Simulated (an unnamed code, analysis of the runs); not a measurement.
# Scatterers in a linear Fe chain, part 3 of 5

Which defect blocks the current most, and in which spin?

unnamed code; DFT PBEsol, plane waves, PAW; relaxation of a chain's period (the session's first sound run).

So far, absolute moment (μB): step 2 (relaxing the period) 3.30; step 3 (channels of the lead, other starting moments, k-mesh 1×1×36) 3.30.

## Step 5: The open system, 13 atoms

This step: DFT PBEsol, plane waves, PAW; transmission of a junction in a chain (unnamed code).

The cell is now read as a scatterer between two semi-infinite leads, named by two sites one period apart. The scattering states in its self-consistent potential are matched to the leads' states at each energy. One point across is taken, as for a wire in vacuum.

Input file input.yaml:

```yaml
crystal:
  lattice:
    - [7.5, 0.0, 0.0]
    - [0.0, 7.5, 0.0]
    - [0.0, 0.0, 30.2699369149]
  atoms:
    - { symbol: Fe, position: [0.5, 0.5, 0.0], spin: 2.91 }
    - { symbol: Fe, position: [0.5, 0.5, 0.073446665], spin: 2.91 }
    - { symbol: Fe, position: [0.5, 0.5, 0.14689333], spin: 2.91 }
    - { symbol: Fe, position: [0.5, 0.5, 0.220339995], spin: 2.91 }
    - { symbol: Fe, position: [0.5, 0.5, 0.3119393798], spin: 1.04 }
    - { symbol: Ta, position: [0.5, 0.5, 0.3751188693], spin: -0.41 }
    - { symbol: Fe, position: [0.5, 0.5, 0.4632766675], spin: 2.74 }
    - { symbol: Ta, position: [0.5, 0.5, 0.5514344656], spin: -0.41 }
    - { symbol: Fe, position: [0.5, 0.5, 0.6146139552], spin: 1.04 }
    - { symbol: Fe, position: [0.5, 0.5, 0.70621334], spin: 2.91 }
    - { symbol: Fe, position: [0.5, 0.5, 0.779660005], spin: 2.91 }
    - { symbol: Fe, position: [0.5, 0.5, 0.85310667], spin: 2.91 }
    - { symbol: Fe, position: [0.5, 0.5, 0.926553335], spin: 2.91 }
magnetization:
  spin_polarized: true
kpoints:
  mp_grid: { grid: [1, 1, 4] }
scf:
  occupations: { method: fermi_dirac, width: 0.05 }
hamiltonian:
  xc: pbesol
output:
  transmission:
    e_range: [-2, 2]
    de: 0.035
    kmesh: [1, 1]
    reduced_basis: true
    leads: [[12, 0]]
  dos: { projected: true, e_range: [-4, 3] }
  write_potential: true
  write_density: true
  volumetric_format: npy
  elf: true
```

Launch:

```
$ dft run input.yaml --threads 4 --pin off --max-ram 8192MiB --backend cpu --events-out ev --progress --plain --runs-dir out
```

Numbers of over 12 decimals in the logs are rounded to 6 here.

Log:

```text
[...]
Crystal: 13 atoms, lattice volume = 1702.684 Å³
Basis set: ecut = 420 eV, 33317 PW (Γ)
Bands: 139, of which v1, the nominal top of the filled ones, is band 101 counted from 1 (100 counted from 0)
Symmetry: 16 space group operations
[...]
k-points: 3 of 4
[...]
Starting moments: Σ|m| = 28.92 μB on 13 of 13 sites
[...]
SCF iter   1: F=—  HF=-68486.321414 eV  |F-HF|=—  |Δ(HF+E_count)|=         —  Δρ=2.79e-2 (↑2.79e-2 ↓2.15e-2)  dr2=3.09e1  dr2_m=5.53e0  M=30.442 μB ∫|m|=33.014 μB  β_m=0.30  ethr=3.10e-3  ⟨swp⟩=8.8  Hψ=3346  notcnv=0  defer=5
[...]
SCF iter  18: F=-68499.868493 eV  HF=-68499.868493 eV  |F-HF|=8.55e-8  |Δ(HF+E_count)|=   5.17e-9  Δρ=1.72e-6 (↑3.05e-7 ↓1.72e-6)  dr2=9.20e-8  dr2_m=9.19e-9  M=28.935 μB ∫|m|=35.009 μB  ethr=1.39e-11  ⟨swp⟩=12.0  Hψ=3038  notcnv=0
SCF 1 converged in 18 iterations: F = -68499.868493 eV  dr2 = 9.20e-8
[...]
transmission: 76 of 456 steps passed
transmission: 114 of 456 steps passed
[...]
transmission: 456 of 456 steps passed
WARN: The output density's exchange-correlation potential varies sharply where the density is thin. Do not read a vacuum level from v_tot or v_xc, or from such a field of the output density. On a cell that repeats whose density bears no net charge and no dipole along the vacuum's axis use v_es (v_loc + v_h of the components); under efield.dipole_correction with no amplitude use v_es + v_field, which holds any externa [...]
SCF converged after 18 iterations
Magnetization: 28.9351 μB (115.4676 up, 86.5324 down)
Absolute magnetization: 35.0092 μB (∫|ρ↑−ρ↓|, with the PAW one-centre terms)
[...]
Per-site moments (μB) at R_I (Å): [(2.923814, 0.917081), (2.918503, 0.917081), (2.912913, 0.917081), (2.987209, 0.917081), (1.034466, 0.788881), (-0.407211, 0.788881), (2.734281, 1.100769), (-0.407211, 0.788881), (1.034466, 0.788881), (2.987209, 0.917081), (2.912913, 0.917081), (2.918503, 0.917081), (2.923814, 0.917081)]
Free energy (F): -68499.868493 eV
[...]
Internal energy: -68499.637654 eV  (E = F + TS)
E sigma→0 (E₀):  -68499.753073 eV
Entropy (-TS):   -0.230838 eV (-17.757 meV/atom)
Fermi energy:    -1.627742 eV
[...]
--- Band table (eV; the first three rows and the last of 6) ---
  k-point 0 ↑: bands = [... 97 lower, -3.7492, -3.7492, -3.5287, -3.5270, -3.4879, -3.4853, -3.4702, -3.4702, ... 34 higher]
  k-point 1 ↑: bands = [... 97 lower, -3.7412, -3.7399, -3.5287, -3.5270, -3.4879, -3.4853, -3.4743, -3.4743, ... 34 higher]
  k-point 2 ↑: bands = [... 97 lower, -3.7334, -3.6411, -3.5452, -3.5287, -3.5270, -3.4879, -3.4853, -3.4785, ... 34 higher]
  k-point 2 ↓: bands = [... 97 lower, -1.2483, -1.2136, -1.1582, -1.1564, -1.1522, -1.1522, -1.1160, -1.0391, ... 34 higher]
--- Transmission ---
  basis      : 497 plane waves across, 38 finite elements along
  points     : 1, standing for a mesh of 1 x 1
[...]
crystal 0  : Fe1, at the sites [12, 0], period 2.2232 Å, over 17.79 Å; its Hamiltonian steps by up to 47.6 meV: too much for a lead, lay more layers or, if its atoms are ordered, name the step of that order
[...]
filled         : 13.7 meV over the level at which it is neutral
    channels       : 1.000000e0 up, 5.000000e0 down
[...]
junction   : crystal 0 to crystal 0, -0.41 to 27.63 Å
    transmission   : 9.842821e-1 up, 8.903581e-1 down
    error estimate : 4.210461e-5 up, 1.630721e-4 down from the reduction of the transverse basis, at the most 2.974853e-3 at 1.465000 eV
    conductance    : 1.2579e14 S/m² at 300 K (1.2708e14 on every other energy)
    error estimate : 1.0 % from the energy spacing and 0.0 % from band edges of the leads and from resonances (wavevectors taken as independent; lower de), 0.0 % from the reduction of the transverse basis, 8.3 % from the steps of its leads' Hamiltonians or their offsets (lay more layers), 1.1 % from the distance to neutral
    resistance     : 2.3706e-4 Ω µm² beyond half of each lead's own
```

It took 2.1 min on 4 threads of Arm Neoverse V2, shared host; peak memory 4.6 GiB; 7.8 min of CPU time.

This step gave:

| Quantity | Value |
| --- | --- |
| energy at zero smearing | -68499.7531 eV |
| total moment | 28.94 μB |
| absolute moment | 35.01 μB |
| transmission at the energy nearest the Fermi level, spin up | 0.9843 |
| transmission at the energy nearest the Fermi level, spin down | 0.8904 |
| step of the lead's Hamiltonian | 47.6 meV |
| conductance of the junction | 0.9132 G₀ |

The transmission by energy, zero at the Fermi level:

```csv
energy (eV),spin up,spin down
-2.000,0.738,0.185
-1.895,0.820,0.217
-1.790,0.858,0.257
-1.685,0.863,0.308
-1.615,0.857,0.349
-1.510,0.838,0.419
-1.405,0.816,0.499
-1.300,0.797,0.585
-1.195,0.791,0.668
-1.090,0.806,0.740
-0.985,0.843,0.796
-0.915,0.877,0.822
-0.810,0.915,0.843
-0.705,0.944,0.928
-0.600,0.965,1.08
-0.495,0.979,0.847
-0.390,0.986,0.804
-0.285,0.990,0.763
-0.215,0.990,0.733
-0.110,0.989,0.690
-0.005,0.984,0.890
0.100,0.977,0.731
0.205,0.966,0.769
0.310,0.953,0.641
0.415,0.942,1.21
0.485,0.938,0.742
0.590,0.942,1.45
0.660,0.955,2.62
0.695,0.966,2.29
0.800,0.999,1.43
0.905,0.893,1.45
1.010,0.368,1.46
1.115,0.0572,1.38
1.185,0.0212,1.59
1.290,0.0659,2.21
1.360,0.388,2.44
1.395,1.20,2.42
1.500,2.97,1.87
1.605,2.00,1.06
1.710,1.29,0.657
1.815,1.01,0.520
1.885,0.923,0.485
```

Open channels of the lead against energy, zero at the Fermi level:

```csv
energy (eV),spin up,spin down
-2.000,4,1
-1.895,4,1
-1.790,4,1
-1.685,4,1
-1.615,4,1
-1.510,4,1
-1.405,4,1
-1.300,4,3
-1.195,4,3
-1.090,4,3
-0.985,4,3
-0.915,3,3
-0.810,1,4
-0.705,1,4
-0.600,1,4
-0.495,1,4
-0.390,1,4
-0.285,1,4
-0.215,1,4
-0.110,1,5
-0.005,1,5
0.100,1,5
0.205,1,6
0.310,1,6
0.415,1,6
0.485,1,6
0.590,1,6
0.695,1,6
0.800,1,5
0.905,1,5
1.010,1,5
1.115,1,4
1.185,1,4
1.290,1,4
1.395,3,4
1.500,3,4
1.605,3,4
1.710,3,4
1.815,3,4
1.885,3,3
```

Projected DOS an atom over height of the atomic layer and energy from the Fermi level. Layers: Fe Fe Fe Fe Ta Fe Ta Fe Fe Fe Fe Fe Fe (hydrogen named only where alone); broadened by a Gaussian of 0.15 eV, since few k-points sample the long cell.

Ten even steps from '0' (0.22 states/eV) to '9' (6.69 states/eV), each cell a mean:
```
0001303100000
1211606112111
2322929223222
3333737333333
3243434342333
3241151142333
2230020032222
1120020021111
1210050012111
2211010112233
4413303314433
3311101113322
1112000211111
0126020621011
1122070221111
3331161133333
5432262234544
5463242364555
4366414663444
3236202632322
1102000201111
0000111000000
```
Columns: height of the atomic layer (Å) from 2.22 to 30.3 (not evenly spaced); rows upwards: energy from the Fermi level (eV) from -3.98 to 1.47.

Spin density in the ca plane at fractional y = 0.500, with atoms of Fe and Ta within 0.2 Å of it.

Ten even steps from '0' (-0.2 e/Å³) to '9' (5.3 e/Å³), each cell a mean:
```
00000000000000000000000000000000000000000000
00000000000000000000000000000000000000000000
00000000000000000000000000000000000000000000
00000000000000000000000000000000000000000000
00000000000000000000000000000000000000000000
00000000000000000000000000000000000000000000
00000000000000000000000000000000000000000000
00000000000000000000000000000000000000000000
20001331000331000001100000000001310000000000
71002982001892000014200000000015931000000000
41001651001562000012200000000013620000000000
10000110000110000000000000000000100000000000
00000000000000000000000000000000000000000000
00000000000000000000000000000000000000000000
00000000000000000000000000000000000000000000
00000000000000000000000000000000000000000000
00000000000000000000000000000000000000000000
00000000000000000000000000000000000000000000
00000000000000000000000000000000000000000000
00000000000000000000000000000000000000000000
```
Columns run along c (16.0 Å, from fractional 0.08 to 0.61 of the cell), rows up along a (7.5 Å). Atoms in or near the plane, at fractional coordinates: Fe at (0.15, 0.50), Fe at (0.22, 0.50), Fe at (0.31, 0.50), Ta at (0.38, 0.50), Fe at (0.46, 0.50), Ta at (0.55, 0.50).

Electrostatic potential energy in the ca plane at fractional y = 0.500, with atoms of Fe and Ta within 0.2 Å of it. With pseudopotentials it is smooth inside the atoms' cores, unlike the true potential.

Values in eV, 11 rows by 16 columns, each cell a mean:
```
  3   3   3   3   2   2   2   2   2   2   2   2   2   2   2   2
  3   3   3   3   2   2   2   2   2   2   2   2   2   2   2   2
  2   2   2   2   2   2   2   2   1   0   1   1   1   1   0   2
 -1  -1  -2   0  -3   1  -1  -2  -5  -7   0  -2  -1  -2  -8  -2
-22 -19 -30 -11 -36  -5 -18 -32 -29 -36  -6 -32 -17 -14 -43 -21
-37 -32 -47 -22 -53 -10 -31 -49 -42 -48 -10 -49 -29 -23 -55 -36
-14 -11 -19  -6 -23  -3 -11 -20 -20 -26  -3 -20 -10 -10 -31 -13
  0   1   0   1   0   1   1   0  -2  -3   1   0   0  -1  -4   0
  2   2   2   2   2   2   2   2   1   1   2   2   2   1   1   2
  3   3   3   3   2   2   2   2   2   2   2   2   2   2   2   2
  3   3   3   3   2   2   2   2   2   2   2   2   2   2   2   2
```
Columns run along c (16.0 Å, from fractional 0.08 to 0.61 of the cell; values clipped at the 3rd and 97th percentile), rows up along a (7.5 Å). Atoms in or near the plane, at fractional coordinates: Fe at (0.15, 0.50), Fe at (0.22, 0.50), Fe at (0.31, 0.50), Ta at (0.38, 0.50), Fe at (0.46, 0.50), Ta at (0.55, 0.50).

ELF in the ca plane at fractional y = 0.500, with atoms of Fe and Ta within 0.2 Å of it. It is the smooth field of the valence electrons, not physical close to the nuclei.

Ten even steps from '0' (0.01) to '9' (0.86), each cell a mean:
```
00000000000000000000000000000000000000000000
00000000000000000000000000000000000000000000
00011111110000000000111111111000000011111111
11222222222111111111233322222210001222222333
22333233443222222212345432334421113443233454
23443334554222343212356432245542124553223565
23443223553222354211255322235642124653222464
22332222342222244112234456435532223543465443
63224663223664233246533677744335652334877633
84225995224995233369844722753237972236713634
74225884224885233258744755753237862235745634
42322442332443244124334577634434433443687543
22442222443222354211245333235532124552233354
23443223553222344212356422235542124653222465
23443334443222333222355432344432123443323555
12222223332211121111234332223221012332223443
11111111111100000001122221111100001111112222
00000000000000000000001111000000000000011110
00000000000000000000000000000000000000000000
00000000000000000000000000000000000000000000
```
Columns run along c (16.0 Å, from fractional 0.08 to 0.61 of the cell), rows up along a (7.5 Å). Atoms in or near the plane, at fractional coordinates: Fe at (0.15, 0.50), Fe at (0.22, 0.50), Fe at (0.31, 0.50), Ta at (0.38, 0.50), Fe at (0.46, 0.50), Ta at (0.55, 0.50).

By hand: the program gives 1.2579 × 10^14 S/m² over the cell's cross-section of 56.25 Å² = 5.625 × 10^-19 m², so one cell conducts 7.076 × 10^-5 S. Divided by G0 = 2e²/h = 7.748 × 10^-5 S this is 0.913 G0, a resistance of 14.1 kΩ.

The conductance is 0.913 G₀, with 1 spin-up and 5 spin-down channels open in the lead. The lead's Hamiltonian steps by 47.6 meV, which the program calls too much for a lead. The largest term of the program's error estimate is 8 %.

## Step 6: Landauer integrals, 13 atoms

This step: Landauer integrals over the computed T(E), interpolated linearly between its energies (analysis of the runs above).

Conductance and thermopower are moments of T(E) over the thermal window; sliding the window along E stands for a gate that leaves T(E) rigid.

This step gave:

```yaml
conductance_at_300_k_interpolated_from_t_e: 0.8753 G₀
thermopower_at_300_k: -1.137 μV/K
lorenz_number_over_l0: 0.9818
spin_polarisation_of_the_transmission: 6.207 %
```

T(E) held rigid; rough near sharp steps of T(E). Conductance at 300 K against shift of the leads' level:

```csv
shift of the leads' level (eV),conductance at 300 K (G₀)
-1.65,0.594
-1.55,0.619
-1.40,0.659
-1.30,0.692
-1.20,0.728
-1.10,0.769
-0.95,0.834
-0.85,0.869
-0.75,0.928
-0.65,1.21
-0.50,0.925
-0.40,0.897
-0.30,0.879
-0.15,0.849
-0.05,0.856
0.05,0.870
0.15,0.966
0.30,0.859
0.40,0.967
0.50,0.908
0.65,1.55
0.75,1.36
0.85,1.20
0.95,1.07
1.10,0.766
1.20,0.869
1.30,1.20
1.40,1.85
1.55,1.99
1.65,1.28
```

T(E) held rigid; rough near sharp steps of T(E). The thermopower at 300 K by shift of the leads' level:

```csv
shift of the leads' level (eV),thermopower at 300 K (μV/K)
-1.6,-2.95
-1.4,-3.33
-1.2,-3.92
-1.0,-3.89
-0.8,-4.79
-0.6,17.5
-0.4,1.57
-0.2,1.70
0.0,-1.14
0.2,5.66
0.4,-0.0722
0.6,-29.4
0.8,9.06
1.0,18.8
1.2,-19.8
1.4,-29.4
1.6,32.0
```

The two levels move by half the bias each and T(E) is held rigid. The current from the zero-bias T(E) by bias:

```csv
bias (V),current from the zero-bias T(E) (μA)
0.000,0
0.100,6.74
0.200,13.4
0.300,20.3
0.400,27.4
0.500,34.3
0.600,41.1
0.700,47.9
0.800,55.0
0.900,62.2
1.000,69.2
1.100,76.6
1.200,85.2
1.300,95.5
1.400,106
1.500,115
1.600,124
1.700,132
1.800,140
1.900,147
2.000,155
```

By hand, Mott's formula: S = −(π²k²T/3e) d ln T/dE, and π²k²T/3e = 7.33 μV/K × eV at 300 K. The computed T is 1.67 at -0.075 eV and 1.67 at +0.065 eV (both spins added), so d ln T/dE ≈ -0.00917 per eV and S ≈ 0.0672 μV/K, against -1.14 from the integrals. The signs differ: ln T is not straight over the thermal window, so the sign is not firm.

The thermopower is -1.14 μV/K. The Lorenz ratio is 0.98, where the Wiedemann-Franz law gives 1. Moving the level by up to 0.1 eV either way gives -8.3 to -0.37 μV/K.

[end of part 3 of 5]

[Logs are printed without paths, hosts, clocks, repeated set-up lines and the standing remarks that a program may print on its own settings, such as how far it seeks lower states.]

[Hosts, paths, dates, database ids (printed as entryN), source tags and the programs' standing remarks are cut or masked in the printed files.]
